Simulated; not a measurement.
# Band gap of Al5InSb5As (zincblende [001] superlattice) from density functionals to GW, part 2 of 2

Aim: the gap of Al5InSb5As (zincblende [001] superlattice) at several levels of theory on one structure, with the time that each takes.

Density functionals, hybrids and G0W0, plane waves, PAW. Known limits of the many-body steps: finite bands, screening cutoff and k mesh; no spin-orbit coupling in G0W0; d shells not analysed.

So far. Step 3 (PBEsol+SOC on the 6×6×2 mesh): Over mesh and listed points the gap is 0.657 eV, direct, at k = Γ. PBEsol+SOC against PBEsol: 0.657 − 0.820 = −0.163 eV, with the same mesh, set of files (read in its fully relativistic form for the spin-orbit run) and cutoff, and both edges at the same k points.

## 5. G0W0@PBEsol, 4×4×2 mesh, 1447 empty bands, screening to 150 eV, PAW set soft_1 files

G0W0 replaces the xc potential by a self-energy built once from the orbitals of the start. Levels are corrected in the window of bands that the input names, at points of the mesh.

This step: G0W0 on PBEsol, plane waves, PAW; PAW set soft_1.

Contents of input.yaml:

```yaml
crystal:
  lattice:
    - [4.352056183, 0.0, 0.0]
    - [0.0, 4.3397031187, 0.0]
    - [0.0, 0.0, 18.3785229519]
  atoms:
    - { symbol: In, position: [0.0, 0.0, 0.0503056873] }
    - { symbol: As, position: [0.5, 0.0, 0.1330910919] }
    - { symbol: Al, position: [0.5, 0.5, 0.203029881] }
    - { symbol: Sb, position: [0.0, 0.5, 0.2861740372] }
    - { symbol: Al, position: [0.0, 0.0, 0.369987771] }
    - { symbol: Sb, position: [0.5, 0.0, 0.4536652092] }
    - { symbol: Al, position: [0.5, 0.5, 0.5376318396] }
    - { symbol: Sb, position: [0.0, 0.5, 0.6212520614] }
    - { symbol: Al, position: [0.0, 0.0, 0.7052710812] }
    - { symbol: Sb, position: [0.5, 0.0, 0.7889160598] }
    - { symbol: Al, position: [0.5, 0.5, 0.8730585887] }
    - { symbol: Sb, position: [0.0, 0.5, 0.9556344932] }
kpoints:
  mp_grid: { grid: [4, 4, 2] }
hamiltonian:
  xc: pbesol
  pseudopotentials: { kind: paw, paw: { folder: soft_1 }, xc_functional: pbe }
scf:
  occupations: { method: fixed }
gw:
  n_empty_bands: 1447
  ecut_chi: 150.0
  qp_bands: [v4, c4]
  qp_kpoints: band_edges
  screening: { model: contour_deformation }
```

Started as:

```
$ dft run input.yaml --threads 3 --pin off --max-ram 92160MiB --backend cuda --events-out ev --progress --plain --runs-dir out --devices 1 --max-vram 13GiB
```

Numbers of over 12 decimals in the logs are rounded to 6 here.

Log:

```text
GPUs: using 1 of 1 available (devices: 1).
[...]
GPU FFT provider: cuFFT
GPU libraries: cuBLAS 13.8.2, cuFFT 12.4.0, cuSOLVER 12.3.4
Crystal: 12 atoms, lattice volume = 347.108 Å³
Basis set: ecut = 420 eV, 6789 PW (Γ)
Bands: 71, of which v1, the nominal top of the filled ones, is band 59 counted from 1 (58 counted from 0)
Symmetry: 4 space group operations
[...]
k-points: 18 of 32
[...]
0    63      7.7797    -6.4873    -3.6898   -10.2340  0.7686     7.8366     7.8365  root
[...]
17    60      7.9479    -5.6660    -3.7160    -9.3934  0.7706     7.9593     7.9593  root
    17    61      7.9622    -5.7584    -3.7148    -9.4847  0.7708     7.9738     7.9738  root
    17    62      7.9695    -6.0159    -3.7039    -9.7277  0.7723     7.9774     7.9774  root
    17    63      8.0624    -7.4849    -3.6850   -11.2140  0.7685     8.1066     8.1065  root
[key lines of the parts left out:]
SCF converged after 10 iterations
Free energy (F): -45003.444554 eV
Fermi energy:    6.459082 eV
```

Wall time 5.4 min (1 × NVIDIA H100 80GB HBM3 (shared by 6 runs) with 3 threads of AMD EPYC 7R13 (Zen 3), shared host); peak memory 9.9 GiB.

Numbers from this step:

```yaml
bands_summed: 1506
rpa_eps_infinity_on_this_mesh_eigenvalues: 13.81, 17.96, 18.57
plane_waves_in_the_screening_matrix: 1457
g0w0_gap_over_the_corrected_points: 1.437 eV
k_of_the_valence_top: 0, 0, 0
k_of_the_conduction_bottom: 0, -0.5, -0.5
starting_gap_on_the_mesh: 0.8159 eV
z_at_the_valence_top: 0.7618
z_at_the_conduction_bottom: 0.7714
least_direct_g0w0_gap_over_the_corrected_points: 1.442 eV
```

Over 12 of 18 irreducible mesh points the G0W0 gap is 1.437 eV, from k = Γ to k = (0.000, -0.500, -0.500). The PBEsol gap of this run on the mesh is 0.816 eV. Other states bound it: the two that bound the G0W0 gap lie 0.823 eV apart in PBEsol, so state for state the correction is 1.437 − 0.823 = +0.614 eV, while gap against gap it is 1.437 − 0.816 = +0.621 eV.

## 6. The ladder

Each gap is the least one over the points named; times are wall times on shared hosts, not benchmarks. A G0W0 time includes the run's own self-consistent start. Runs with listed points see these and the mesh alone, so an edge that moves elsewhere is missed. Rows marked * are further runs, not shown as steps, whose inputs differ from the G0W0 step on the same start in the columns given; solver thresholds can differ too.

| level | mesh | files, cutoff | bands summed, screening | points | gap (eV) | valence top | conduction bottom | least direct gap (eV) | time |
| --- | --- | --- | --- | --- | --- | --- | --- | --- | --- |
| PBEsol | 6×6×2 | soft_1 PAW, 420 eV | - | mesh and path | 0.820 | Γ | Γ | 0.820 | 15 s |
| PBEsol+SOC | 6×6×2 | soft_1 PAW, 420 eV | - | mesh and listed points | 0.657 | Γ | Γ | 0.657 | 19 s |
| HSE06 | 4×4×2 | soft_1 PAW, 420 eV | - | mesh and listed points | 1.504 | Γ | Γ | 1.504 | 91 s |
| G0W0@PBEsol* | 4×4×2 | soft_1 PAW, 420 eV | 425, 60 eV | 12 of 18 irreducible mesh points | 1.301 | Γ | (0.000, 0.000, -0.500) | 1.353 | 65 s |
| G0W0@PBEsol | 4×4×2 | soft_1 PAW, 420 eV | 1506, 150 eV | 12 of 18 irreducible mesh points | 1.437 | Γ | (0.000, -0.500, -0.500) | 1.442 | 5.4 min |

## 7. Summary of results

* PBEsol, over mesh and path: 0.820 eV
* PBEsol+SOC, over mesh and listed points: 0.657 eV
* HSE06, over mesh and listed points: 1.504 eV
* G0W0@PBEsol (1506 bands, 4×4×2), over 12 of 18 irreducible mesh points: 1.437 eV
* known limits: finite bands, screening cutoff and k mesh; no spin-orbit coupling in G0W0; d shells not analysed

In words: The rows run from 0.657 eV (PBEsol+SOC) to 1.504 eV (HSE06). They differ in mesh, bands and screening cutoff of G0W0 and the points over which the gap was sought as well as in level, so only pairs that share these are like for like. PBEsol+SOC against PBEsol: 0.657 − 0.820 = −0.163 eV, with the same mesh, set of files (read in its fully relativistic form for the spin-orbit run) and cutoff, and both edges at the same k points. The spin-orbit run sees mesh and listed points alone, so its gap is an upper bound: the coupling can move an edge off these points, the more so as this crystal has no centre of inversion, and the change over the zone, its sign included where it is small, is not known. G0W0@PBEsol (1506 bands, 4×4×2) moves the gap of its own start on the mesh by 1.437 − 0.816 = +0.621 eV, with other states at the edges (they lie 0.823 eV apart at the start). Both edges that PBEsol shows over mesh and path lie at k points where levels were corrected. G0W0 has the conduction bottom at another k point than that. Levels at other points were not corrected, so a lower G0W0 gap elsewhere in the zone is not ruled out. What spin-orbit coupling does to the G0W0 levels was not computed, so no sum with the G0W0 gap is formed. For G0W0@PBEsol: from 425 bands and 60 eV to 1506 bands and 150 eV the gap moves by 1.437 − 1.301 = +0.136 eV; bands and screening cutoff rise together, so their parts are not told apart. The states that bound the gap change along the series, so no limit is drawn and it is not known. The G0W0 runs are scalar-relativistic. One-shot GW is known to converge slowly in bands for compounds with shallow d shells. The cell holds In; the filling of the d shell and its place against the gap were not analysed here. No pair of G0W0 runs that differ in the mesh alone is shown (4×4×2 is a supercell whose nearest images lie 17 Å apart), so the error from the mesh is not known here. G0W0 is shown with one set of atomic data (soft_1 PAW), so the error from the files is not known here.

[Paths, hosts, dates, memory and timing lines, banners, echoed tables and standing remarks are left out of the program output.]

[Logs are printed without paths, hosts, clocks, repeated set-up lines and the standing remarks that a program may print on its own settings, such as how far it seeks lower states.]

[Runs of the session that timed out or met a known fault of the program may be left out.]

[Cells called generated may have been cut or substituted from an entry of the Crystallography Open Database or the Materials Project.]

[Hosts, paths, dates, database ids (printed as entryN), source tags and the programs' standing remarks are cut or masked in the printed files.]

[Where an RPA ε∞ is given, it is that of the G0W0 mesh and is not shown converged in it. Names of k-points follow the symmetry that the program found, which can be lower than the space group named. Band edges on a path are those of the sampled points; other points can move an edge, and change direct to indirect where valleys lie close.]

[Hybrid gaps are those of their k-mesh and are not shown converged in it.]
